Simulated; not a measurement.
## Computing U for Co in CaCoO2 in a distorted infinite layer structure

Wanted: U for Co in CaCoO2 in a distorted infinite layer structure without fitting to experiment.

Method: functionals named at each step; plane waves, U on orthogonalised atomic orbitals unless named otherwise, collinear spin, no spin–orbit coupling.

Most raw output is cut from this account.

In doubt: warnings of the run leave room for a lower electronic state (in some of the runs), so energies may not be the lowest and differences between runs may mislead.

**1. The structure**

The structure is monoclinic, space group C2/m (No. 12). The conventional cell has a = 5.421 Å, b = 5.314 Å, c = 3.107 Å, α = 90.00°, β = 90.44°, γ = 90.00°. Ca has 8 O at 2.45 to 2.46 Å nearest. Nearest to Co lie 4 O at 1.90 Å. Nearest to O lie 2 Co at 1.90 Å and 4 Ca at 2.45 to 2.46 Å. infinite layer prototype, lattice guessed from radii. Farther neighbours and most contacts between anions are not listed.

This cell was built for the study (infinite layer prototype, lattice guessed from radii), not taken from an experiment; the compound need not form in this structure.

The parent cell was relaxed beforehand under LDA with U = 3.5 eV on Co d, ortho-atomic projectors, from parallel moments.

**2. Choosing the state**

The response depends on the magnetic state, so a state is chosen first, with a typed U.

3 starts were run under PBEsol with U = 3.43 eV on Co d, ortho-atomic projectors; the lowest per atom is taken, and its run is shown. Energies are taken at zero occupation width.

Input file input.yaml:

```yaml
crystal:
  lattice:
    - [7.590231982, -0.075792708, -0.020689658]
    - [3.757219636, 3.757219637, 0.0]
    - [-0.008444758, 0.008444758, 3.106713965]
  atoms:
    - { symbol: Ca, position: [0.0, 0.5, 0.5] }
    - { symbol: Ca, position: [0.5, 0.5, 0.5] }
    - { symbol: Co, position: [0.0, 0.0, 0.0], spin: 3.0 }
    - { symbol: Co, position: [0.5, 0.0, 0.0], spin: -3.0 }
    - { symbol: O, position: [0.25, 0.0, 0.0] }
    - { symbol: O, position: [0.75, 0.0, 0.0] }
    - { symbol: O, position: [0.75, 0.5, 0.0] }
    - { symbol: O, position: [0.25, 0.5, 0.0] }
magnetization:
  spin_polarized: true
kpoints:
  mp_grid: { grid: [7, 7, 8] }
hamiltonian:
  xc: pbesol
  hubbard:
    sites: [{ species: Co, l: d, u_eff: 3.43 }]
    projectors: ortho-atomic
scf:
  occupations: { method: fermi_dirac, width: 0.05 }
output:
  eigenvalues: true
  write_density: true
  write_potential: true
  elf: true
  volumetric_format: npy
```

Run with:

```bash
$ dft run input.yaml --threads 4 --pin off --max-ram 8192MiB --backend cpu --events-out ev --progress --plain --runs-dir out
```

The job ended after 2.5 min (4 threads of Arm Neoverse V1, shared host; peak memory 4.9 GiB; 9.8 min of CPU time).

```csv
start,atoms,final state,energy (meV an atom)
parallel +,4,ferromagnetic,20.6
"compensated q=(1/2,1/2,0) +−",8,antiferromagnetic,0.0
"compensated q=(0,1/2,0) +−",8,antiferromagnetic,20.3
```

Spin moment in the sphere by atom:

```csv
atom,spin moment in the sphere (μB)
Ca1,0.00
Ca2,0.00
Co3,2.28
Co4,-2.28
O5,0.00
O6,0.00
O7,0.00
O8,0.00
```

Spin density of the compensated q=(1/2,1/2,0) +− start:

Spin density in the ab plane at fractional z = 0.000, with atoms of Co and O within 0.2 Å of it.

Ten even steps from '_' (-8.44 × 1e0 e/Å³) to '@' (7.37 × 1e0 e/Å³), each cell a mean:
```
@@##++++++++++++++==::..==++++++++++++++**
****++++++++++++++++======++++++++++++++++
++++++++++++++++++++++++++++++++++++++++++
++++++++++++++++++++++++++++++++++++++++++
++++++++++++++++++++++++++++++++++++++++++
++++++++++++++++++++++++++++++++++++++++++
++++++++++++++++++++++++++++++++++++++++++
++++++++++++++++++++++++++++++++++++++++++
++++++++++++++++++++++++++++++++++++++++++
++++++++++++++++++++++++++++++++++++++++++
++++++++++++++++++++++++++++++++++++++++++
++++++++++++++++++==++++++++++++++++++++++
**++++++++++++++==----==++++++++++++++**##
@@**++++++++++++++--__::==++++++++++++++@@
```
Columns run along a (7.6 Å), rows up along b (5.3 Å). Atoms in or near the plane, at fractional coordinates: Co at (0.00, 0.00), Co at (0.50, 0.00), O at (0.25, 0.00), O at (0.75, 0.00), O at (0.75, 0.50), O at (0.25, 0.50).

**3. PBE, q-mesh 2×2×2, isotropic strain to volume × 1.04**

A change of volume alters both the overlap and the screening, so U need not stay put.

The cell differs from that of the last finished run.

Input file input.yaml:

```yaml
crystal:
  lattice:
    - [7.6901149097, -0.0767900949, -0.0209619216]
    - [3.8066624064, 3.8066624074, 0.0]
    - [-0.008555886, 0.008555886, 3.1475964686]
  atoms:
    - { symbol: Ca, position: [0.0, 0.5, 0.5] }
    - { symbol: Ca, position: [0.5, 0.5, 0.5] }
    - { symbol: Co, position: [0.0, 0.0, 0.0], spin: 2.5 }
    - { symbol: Co, position: [0.5, 0.0, 0.0], spin: -2.5 }
    - { symbol: O, position: [0.25, 0.0, 0.0] }
    - { symbol: O, position: [0.75, 0.0, 0.0] }
    - { symbol: O, position: [0.75, 0.5, 0.0] }
    - { symbol: O, position: [0.25, 0.5, 0.0] }
magnetization:
  spin_polarized: true
kpoints:
  mp_grid: { grid: [4, 8, 6] }
hamiltonian:
  xc: pbe
  hubbard:
    sites: [{ species: Co, l: d, u_eff: linear-response }]
    projectors: ortho-atomic
    lr: { qmesh: [2, 2, 2] }
scf:
  occupations: { method: fermi_dirac, width: 0.05 }
output:
  eigenvalues: true
```

It took 13 min on 4 threads; peak memory 1.6 GiB.

The run was stopped unfinished when the time set aside for it ran out, so what it printed is not taken as a result.

**4. PBE, q-mesh 2×2×2, from U = 4.5 eV**

The response is now measured on a state that already has a U. Where the value that comes out equals the one put in, U is self-consistent.

Edit input.yaml of step 3 so:

```diff
@@ -2,5 +2,5 @@
   lattice:
-    - [7.6901149097, -0.0767900949, -0.0209619216]
-    - [3.8066624064, 3.8066624074, 0.0]
-    - [-0.008555886, 0.008555886, 3.1475964686]
+    - [7.590231982, -0.075792708, -0.020689658]
+    - [3.757219636, 3.757219637, 0.0]
+    - [-0.008444758, 0.008444758, 3.106713965]
   atoms:
@@ -21,3 +21,3 @@
   hubbard:
-    sites: [{ species: Co, l: d, u_eff: linear-response }]
+    sites: [{ species: Co, l: d, u_eff: linear-response, starting_u: 4.5 }]
     projectors: ortho-atomic
```

It took 8.2 min on 4 threads; peak memory 2.5 GiB; 33 min of CPU time.

Bare and screened response, and U:

| site | electrons | χ₀ (1/eV) | χ (1/eV) | U (eV) |
| --- | --- | --- | --- | --- |
| Co3 | 7.353 | -0.1581 | -0.07953 | 6.23 |
| Co4 | 7.353 | -0.1581 | -0.07953 | 6.23 |

For Co3 the on-site elements alone give 1/χ₀ − 1/χ = 6.25 eV, the inverses of the full matrices 6.23 eV, and the program reports 6.23 eV. The state, moments and gap printed next belong to the closing SCF at this U.

Read from the output:

* magnetization: 0 μB
* final state: antiferromagnetic
* largest moment: 2.379 μB

U on Co is 6.23 eV.

**5. PBE, q-mesh 2×2×2, 0.25 electrons a magnetic atom**

Added charge changes the screening, and the filling of the shell where it goes there.

Edit input.yaml of step 4 so:

```diff
@@ -16,2 +16,3 @@
   spin_polarized: true
+total_charge: -0.5
 kpoints:
@@ -21,3 +22,3 @@
   hubbard:
-    sites: [{ species: Co, l: d, u_eff: linear-response, starting_u: 4.5 }]
+    sites: [{ species: Co, l: d, u_eff: linear-response }]
     projectors: ortho-atomic
@@ -25,3 +26,3 @@
 scf:
-  occupations: { method: fermi_dirac, width: 0.05 }
+  occupations: { method: fermi_dirac, width: 0.1 }
 output:
```

Run time: 9.8 min. Hardware: 4 threads; peak memory 1.6 GiB.

The run was stopped unfinished when the time set aside for it ran out, so what it printed is not taken as a result.

**6. Comparison**

3 further runs (PBE, q-mesh 2×2×2, isotropic strain to volume × 0.92, PBE, q-mesh 2×2×2, from U = 1.5 eV and LDA, q-mesh 2×2×2) did not converge, ran out of time or were refused, and are not shown.

**7. What came out**

| Item | Value |
| --- | --- |
| U(Co) | 6.23 eV |

In words: Linear response puts U for Co in CaCoO2 in a distorted infinite layer structure at 6.2 eV (PBE, q-mesh 2×2×2, from U = 4.5 eV); no second recipe is at hand, so this account does not test its convergence. The magnetic states on which the responses were measured: chosen order; 3 starts finished among the 3 run to choose the order. The cell was built from a prototype and relaxed; a distortion that needs a larger cell, or another structure that the compound may prefer, is not captured.

[Logs and program files are shortened in this print: banners, set-up blocks, solver, clock and traceback lines can be left out without a mark of their own.]

[Logs are printed without paths, hosts, clocks, repeated set-up lines and the standing remarks that a program may print on its own settings, such as how far it seeks lower states.]

[Hosts, paths, dates, database ids (printed as entryN), source tags and the programs' standing remarks are cut or masked in the printed files.]

[Where a cell is said to come from a database of computed structures, the database is the Materials Project.]
